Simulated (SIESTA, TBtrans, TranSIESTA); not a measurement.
## Transport through Li chain with one Pd atom in line (relaxed at zero bias, lead layers held)

Wanted: T(E) and the current-voltage curve of Li chain with one Pd atom in line (relaxed at zero bias, lead layers held). The current runs along the third cell vector; the first and last atoms are layers of the leads.

Program: SIESTA 5.4.2, TranSIESTA 5.4.2 and TBtrans 5.4.2. Level of theory: PBE, numerical atomic orbitals (DZP), PseudoDojo norm-conserving files converted to PSML; Green functions with half-infinite leads, in the first sound run; inputs show where later runs differ. Results are calculated unless marked as measured.

In doubt: a PseudoDojo file used here is known to give poor structures and forces (step 2), which bears on pressures, cells, forces and phonons.

## 1. The starting structure

The cell holds 11 atoms: 10 Li and 1 Pd. Cell: a = 9.000 Å, b = 9.000 Å, c = 31.780 Å, α = 90.0°, β = 90.0°, γ = 90.0°. Regions: left electrode layer, 3 atoms (3 Li); scattering region, 5 atoms (4 Li and 1 Pd); right electrode layer, 3 atoms (3 Li). Vacuum lies along a and b. The structure's axis is c.

## 2. Relaxing the channel

Contact distances set the coupling to the leads, so they are relaxed before any transport step; the lead layers are held so that they stay copies of the electrode cell.

File RELAX.fdf:

```
SystemLabel RELAX
NumberOfAtoms 11
NumberOfSpecies 2
%block ChemicalSpeciesLabel
  1 3 Li
  2 46 Pd
%endblock ChemicalSpeciesLabel
LatticeConstant 1.0 Ang
%block LatticeVectors
  9.000000 0.000000 0.000000
  0.000000 9.000000 0.000000
  0.000000 0.000000 31.780400
%endblock LatticeVectors
AtomicCoordinatesFormat Ang
%block AtomicCoordinatesAndAtomicSpecies
  4.500000 4.500000 1.475000 1
  4.500000 4.500000 4.425000 1
  4.500000 4.500000 7.375000 1
  4.500000 4.500000 10.325000 1
  4.500000 4.500000 13.275000 1
  4.500000 4.500000 15.890200 2
  4.500000 4.500000 18.505400 1
  4.500000 4.500000 21.455400 1
  4.500000 4.500000 24.405400 1
  4.500000 4.500000 27.355400 1
  4.500000 4.500000 30.305400 1
%endblock AtomicCoordinatesAndAtomicSpecies
XC.Functional GGA
XC.Authors PBE
PAO.BasisSize DZP
PAO.EnergyShift 0.01 Ry
PAO.SplitNorm 0.15
Mesh.Cutoff 300 Ry
ElectronicTemperature 800 K
Spin non-polarized
MaxSCFIterations 100
SCF.MustConverge false
SCF.DM.Tolerance 0.0002
SCF.H.Tolerance 0.002 eV
SCF.Mixer.Method Pulay
SCF.Mixer.Weight 0.1
SCF.Mixer.History 10
WriteMullikenPop 1
PAO.Polarization.NonPerturbative true
%block kgrid.MonkhorstPack
  1 0 0 0.0
  0 1 0 0.0
  0 0 3 0.0
%endblock kgrid.MonkhorstPack
MD.TypeOfRun Broyden
MD.Steps 40
MD.MaxForceTol 0.05 eV/Ang
MD.MaxDispl 0.15 Ang
Geometry.Must.Converge false
WriteForces true
WriteMDXmol true
%block Geometry.Constraints
  atom [1 -- 3]
  atom [9 -- 11]
%endblock Geometry.Constraints
```

On the command line:

```bash
$ OMP_NUM_THREADS=1 mpirun -n 2 siesta RELAX.fdf > relax.out
```

Log:

```text
[set-up: chosen lines alone; mixer, timer, moment and ruler lines and repeats of a warning are left out throughout]
                           *  WELCOME TO SIESTA  *
reinit: Reading from file RELAX.fdf
reinit: System Label: RELAX
Semicore shell(s) with  2 electrons included in the valence for Li
Semicore shell(s) with  8 electrons included in the valence for Pd
%block PAO.Basis                 # Define Basis set
# WARNING: This information might be incomplete!
Li                    3                    # Species label, number of l-shells
 n=1   0   1                         # n, l, Nzeta
   2.447
   1.000
 n=2   0   2                         # n, l, Nzeta
   8.986      6.783
   1.000      1.000
 n=2   1   1                         # n, l, Nzeta
   8.986
   1.000
Pd                    5                    # Species label, number of l-shells
 n=4   0   1                         # n, l, Nzeta
   2.568
   1.000
 n=5   0   2                         # n, l, Nzeta
   7.504      5.540
   1.000      1.000
 n=4   1   1                         # n, l, Nzeta
   2.914
   1.000
 n=5   1   1                         # n, l, Nzeta
   7.504
   1.000
 n=4   2   2                         # n, l, Nzeta
   4.908      3.224
   1.000      1.000
%endblock PAO.Basis
siesta: System type = bulk
initatomlists: Number of atoms, orbitals, and projectors:     11    79    98
redata: Spin configuration                          = none
redata: Mesh Cutoff                                 =   300.0000 Ry
redata: Max. number of SCF Iter                     =      100
Total number of electrons:    48.000000
siesta: k-grid: Number of k-points = 2
  [ 1 -- 3 ]
  [ 9 -- 11 ]
                        Begin Broyden opt. move =      0
Attempting to read DM from file... Failed...
InitMesh: MESH = 96 x 96 x 360 = 3317760
InitMesh: Mesh cutoff (required, used) =   300.000   314.456 Ry
[...]
iscf     Eharris(eV)        E_KS(eV)     FreeEng(eV)     dDmax    Ef(eV) dHmax(eV)
   scf:    1    -5607.792556    -5622.398164    -5622.517710  0.726039 -3.782485 20.795082
   scf:    2    -5625.858324    -5627.187475    -5627.308182  0.167453 -3.776357  7.577370
   scf:    3    -5630.026810    -5630.100576    -5630.265161  0.098703 -3.689108  0.921689
   scf:    4    -5630.044932    -5630.131007    -5630.290431  0.041167 -3.678615  1.913954
   scf:    5    -5572.163132    -5611.380762    -5611.693359  0.584185 -3.388434 28.864650
   scf:    6    -5481.405094    -5555.542099    -5555.842539  0.678573 -3.144711 57.722066
   scf:    7    -5653.934957    -5625.534628    -5625.804840  0.977619 -3.481735 14.381575
   scf:    8    -5631.489891    -5629.892596    -5630.113003  0.186477 -3.482797  3.413229
   scf:    9    -5617.203396    -5625.083329    -5625.362069  0.238820 -3.404100 15.113215
   scf:   10    -5589.244035    -5609.711113    -5610.027900  0.332097 -3.282629 30.214895
   scf:   11    -5633.021907    -5623.074487    -5623.360860  0.288410 -3.376936 17.769484
   scf:   12    -5632.377283    -5629.777181    -5629.999624  0.272731 -3.470574  4.173130
[... 131 or more further cycles, with the geometry moves between them ...]
   scf:    6    -5630.374080    -5630.397214    -5630.552394  0.004965 -3.488186  1.443746
   scf:    7    -5630.417693    -5630.407951    -5630.565186  0.002205 -3.486974  1.226252
   scf:    8    -5630.439215    -5630.428244    -5630.591608  0.007989 -3.483279  0.565747
   scf:    9    -5630.373377    -5630.416283    -5630.590273  0.017510 -3.477030  0.621831
   scf:   10    -5630.420909    -5630.418645    -5630.592046  0.001024 -3.477439  0.554575
   scf:   11    -5630.427822    -5630.423523    -5630.595502  0.002481 -3.478428  0.391939
   scf:   12    -5630.434160    -5630.430698    -5630.598923  0.006069 -3.481127  0.021949
   scf:   13    -5630.430568    -5630.430634    -5630.598929  0.000108 -3.481087  0.014733
   scf:   14    -5630.430341    -5630.430490    -5630.598934  0.000218 -3.480982  0.000246
   scf:   15    -5630.430120    -5630.430308    -5630.598926  0.000266 -3.480862  0.018868
   scf:   16    -5630.430723    -5630.430520    -5630.598934  0.000307 -3.481007  0.002272
   scf:   17    -5630.430476    -5630.430498    -5630.598934  0.000033 -3.480992  0.000020
SCF Convergence by DM+H criterion
max |DM_out - DM_in|         :     0.0000330042
max |H_out - H_in|      (eV) :     0.0000200018
SCF cycle converged after 17 iterations
[...]
siesta: E_KS(eV) =            -5630.4305
[...]
Max    0.027212    constrained
[...]
outcoor: Relaxed atomic coordinates (Ang):
[...]
siesta: Final energy (eV):
siesta:  Band Struct. =   -1591.249000
siesta:       Kinetic =    2659.426262
siesta:       Hartree =    3959.855305
siesta:         Edftu =       0.000000
siesta:       Eso     =       0.000000
siesta:    Ext. field =       0.000000
siesta:         Exch. =    -965.316230
siesta:         Corr. =     -52.254418
siesta:     Bulk bias =       0.000000
siesta:   Exch.-corr. =   -1017.570648
siesta:  Ion-electron =  -11126.751478
siesta:       Ion-ion =    -105.389939
siesta:       Ekinion =       0.000000
siesta: D3 dispersion =       0.000000
siesta:         Total =   -5630.430498
siesta:         Fermi =      -3.480992
siesta: Atomic forces (eV/Ang):
siesta:      1   -0.000000   -0.000000    0.010862
siesta:      2    0.000000    0.000000   -0.018643
siesta:      3    0.000000   -0.000000    0.088677
siesta:      4    0.000000    0.000000   -0.000854
siesta:      5   -0.000000    0.000000   -0.027198
siesta:      6   -0.000000   -0.000000   -0.000011
siesta:      7   -0.000000    0.000000    0.027212
siesta:      8    0.000000   -0.000000    0.000852
siesta:      9   -0.000000   -0.000000   -0.088677
siesta:     10   -0.000000    0.000000    0.018643
siesta:     11    0.000000   -0.000000   -0.010862
siesta: ----------------------------------------
siesta:    Tot   -0.000000    0.000000    0.000002
[...]
WARNING: BASIS_ENTHALPY and BASIS_HARRIS_ENTHALPY files are deprecated. They will be removed in future releases.
[...]
Mulliken Atomic Populations:
Atom #   charge [q] valence [e]  Species
     1    -0.000591    3.000591  Li
     2     0.006597    2.993403  Li
     3     0.003408    2.996592  Li
     4     0.054631    2.945369  Li
     5    -0.048500    3.048500  Li
     6    -0.031090   18.031090  Pd
     7    -0.048500    3.048500  Li
     8     0.054631    2.945369  Li
     9     0.003408    2.996592  Li
    10     0.006597    2.993403  Li
    11    -0.000591    3.000591  Li
--------------------
 Total     0.000000
[...]
Job completed
Job completed
```

Run time: 15 min. Hardware: 2 MPI ranks of Intel Xeon Platinum 8259CL at 2.50GHz (Skylake/Cascade Lake), shared host; peak memory 0.91 GiB.

Step by step:

```tsv
step	energy less that of the first step (eV)
1	0.0000
2	-0.0166
3	-0.2091
4	-0.1942
5	-0.2162
6	-0.2240
7	-0.2300
8	-0.2377
```

The atoms that moved most (Å):

```tsv
atom	dx	dy	dz	length
Li7	0.000	0.000	-0.319	0.319
Li5	0.000	0.000	0.319	0.319
Li4	0.000	0.000	0.078	0.078
Li8	0.000	0.000	-0.078	0.078
```

The relaxed structure:

```xyz
11
Lattice="9.0000 0.0000 0.0000 0.0000 9.0000 0.0000 0.0000 0.0000 31.7804" Properties=species:S:1:pos:R:3
Li    4.5000    4.5000    1.4750
Li    4.5000    4.5000    4.4250
Li    4.5000    4.5000    7.3750
Li    4.5000    4.5000   10.4028
Li    4.5000    4.5000   13.5943
Pd    4.5000    4.5000   15.8902
Li    4.5000    4.5000   18.1861
Li    4.5000    4.5000   21.3776
Li    4.5000    4.5000   24.4054
Li    4.5000    4.5000   27.3554
Li    4.5000    4.5000   30.3054
```

Numbers from this step:

```
free energy                            : -5630.5989 eV
Fermi energy                           : -3.481 eV
orbitals                               : 79
largest force component on a free atom : 0.02721 eV/Å
geometry steps                         : 9
```

The path lists 8 of the run's 9 geometries; the energy of the last one is missing from the table. From the first geometry to the last the energy changes by -0.241 eV.

## 3. Bulk run of the lead

This step: PBE, numerical atomic orbitals (DZP), PseudoDojo norm-conserving files converted to PSML; periodic bulk run (SIESTA 5.4.2).

System of this step: principal layer of the lead. The cell holds 3 atoms: 3 Li. Its edges and angles: a = 9.000 Å, b = 9.000 Å, c = 8.850 Å, α = 90.0°, β = 90.0°, γ = 90.0°. Vacuum lies along a and b. The structure's axis is c.

First the electrode alone: a periodic run of one principal layer, saved for the self-energies. Its Fermi level is the reference for all that follows.

File ELEC.fdf:

```
SystemLabel ELEC
NumberOfAtoms 3
NumberOfSpecies 2
%block ChemicalSpeciesLabel
  1 3 Li
  2 46 Pd
%endblock ChemicalSpeciesLabel
LatticeConstant 1.0 Ang
%block LatticeVectors
  9.000000 0.000000 0.000000
  0.000000 9.000000 0.000000
  0.000000 0.000000 8.850000
%endblock LatticeVectors
AtomicCoordinatesFormat Ang
%block AtomicCoordinatesAndAtomicSpecies
  4.500000 4.500000 1.475000 1
  4.500000 4.500000 4.425000 1
  4.500000 4.500000 7.375000 1
%endblock AtomicCoordinatesAndAtomicSpecies
XC.Functional GGA
XC.Authors PBE
PAO.BasisSize DZP
PAO.EnergyShift 0.01 Ry
PAO.SplitNorm 0.15
Mesh.Cutoff 300 Ry
ElectronicTemperature 300 K
Spin non-polarized
MaxSCFIterations 200
SCF.MustConverge true
SCF.DM.Tolerance 0.0001
SCF.H.Tolerance 0.001 eV
SCF.Mixer.Method Pulay
SCF.Mixer.Weight 0.1
SCF.Mixer.History 10
WriteMullikenPop 1
PAO.Polarization.NonPerturbative true
%block kgrid.MonkhorstPack
  1 0 0 0.0
  0 1 0 0.0
  0 0 34 0.0
%endblock kgrid.MonkhorstPack
Diag.ParallelOverK true
TS.HS.Save true
```

On the command line:

```bash
$ OMP_NUM_THREADS=1 mpirun -n 2 siesta ELEC.fdf > main.lead.out
```

Log:

```text
[set-up: chosen lines alone; mixer, timer, moment and ruler lines and repeats of a warning are left out throughout]
                           *  WELCOME TO SIESTA  *
reinit: Reading from file ELEC.fdf
reinit: System Label: ELEC
Semicore shell(s) with  2 electrons included in the valence for Li
Semicore shell(s) with  8 electrons included in the valence for Pd
%block PAO.Basis                 # Define Basis set
# WARNING: This information might be incomplete!
Li                    3                    # Species label, number of l-shells
 n=1   0   1                         # n, l, Nzeta
   2.447
   1.000
 n=2   0   2                         # n, l, Nzeta
   8.986      6.783
   1.000      1.000
 n=2   1   1                         # n, l, Nzeta
   8.986
   1.000
Pd                    5                    # Species label, number of l-shells
 n=4   0   1                         # n, l, Nzeta
   2.568
   1.000
 n=5   0   2                         # n, l, Nzeta
   7.504      5.540
   1.000      1.000
 n=4   1   1                         # n, l, Nzeta
   2.914
   1.000
 n=5   1   1                         # n, l, Nzeta
   7.504
   1.000
 n=4   2   2                         # n, l, Nzeta
   4.908      3.224
   1.000      1.000
%endblock PAO.Basis
siesta: System type = bulk
initatomlists: Number of atoms, orbitals, and projectors:      3    18    24
redata: Spin configuration                          = none
redata: Mesh Cutoff                                 =   300.0000 Ry
redata: Max. number of SCF Iter                     =      200
Total number of electrons:     9.000000
siesta: k-grid: Number of k-points = 18
Attempting to read DM from file... Failed...
InitMesh: MESH = 96 x 96 x 96 = 884736
InitMesh: Mesh cutoff (required, used) =   300.000   314.456 Ry
[...]
iscf     Eharris(eV)        E_KS(eV)     FreeEng(eV)     dDmax    Ef(eV) dHmax(eV)
   scf:    1     -584.831377     -584.169948     -584.174345  0.687006 -3.631096  0.325367
   scf:    2     -584.170053     -584.170001     -584.174397  0.000983 -3.605451  0.290753
   scf:    3     -584.170430     -584.170219     -584.174610  0.008578 -3.385105  0.006179
   scf:    4     -584.170216     -584.170217     -584.174611  0.000112 -3.385257  0.001193
   scf:    5     -584.170218     -584.170218     -584.174611  0.000023 -3.384618  0.000297
SCF Convergence by DM+H criterion
max |DM_out - DM_in|         :     0.0000228470
max |H_out - H_in|      (eV) :     0.0002968947
SCF cycle converged after 5 iterations
[...]
siesta: E_KS(eV) =             -584.1702
[...]
Max    0.000000    constrained
[...]
siesta: Final energy (eV):
siesta:  Band Struct. =    -320.157019
siesta:       Kinetic =     422.618646
siesta:       Hartree =     266.096649
siesta:         Edftu =       0.000000
siesta:       Eso     =       0.000000
siesta:    Ext. field =       0.000000
siesta:         Exch. =    -125.861397
siesta:         Corr. =      -6.284397
siesta:     Bulk bias =       0.000000
siesta:   Exch.-corr. =    -132.145794
siesta:  Ion-electron =   -1105.179674
siesta:       Ion-ion =     -35.560045
siesta:       Ekinion =       0.000000
siesta: D3 dispersion =       0.000000
siesta:         Total =    -584.170218
siesta:         Fermi =      -3.384618
[...]
WARNING: BASIS_ENTHALPY and BASIS_HARRIS_ENTHALPY files are deprecated. They will be removed in future releases.
[...]
Mulliken Atomic Populations:
Atom #   charge [q] valence [e]  Species
     1    -0.000000    3.000000  Li
     2     0.000000    3.000000  Li
     3     0.000000    3.000000  Li
--------------------
 Total    -0.000000
[...]
Job completed
Job completed
```

Run time: 13 s. Hardware: 2 MPI ranks; peak memory 0.48 GiB.

Numbers from this step:

```yaml
free_energy: -584.1746 eV
fermi_energy: -3.385 eV
orbitals: 18
largest_coupling_past_the_next_principal_layer: 0 eV
```

SIESTA lists orbital radii in bohr. The longest on the lead's atoms, 8.99 bohr, is 4.76 Å, so two such orbitals overlap up to 9.51 Å; the nearest atoms of layers two apart are 11.80 Å apart. The projectors of the pseudopotentials let the Hamiltonian reach a little farther than the overlap.

A principal layer may touch only the next one. The stored Hamiltonian has no element past the next layer.

(Continued in part 2 of 3.)

[Logs are printed without paths, hosts, clocks, repeated set-up lines and the standing remarks that a program may print on its own settings, such as how far it seeks lower states.]

[Hosts, paths, dates, database ids (printed as entryN), source tags and the programs' standing remarks are cut or masked in the printed files.]

[The hand estimate by Mott's formula is printed only where it lies within 25 % of the full integral.]
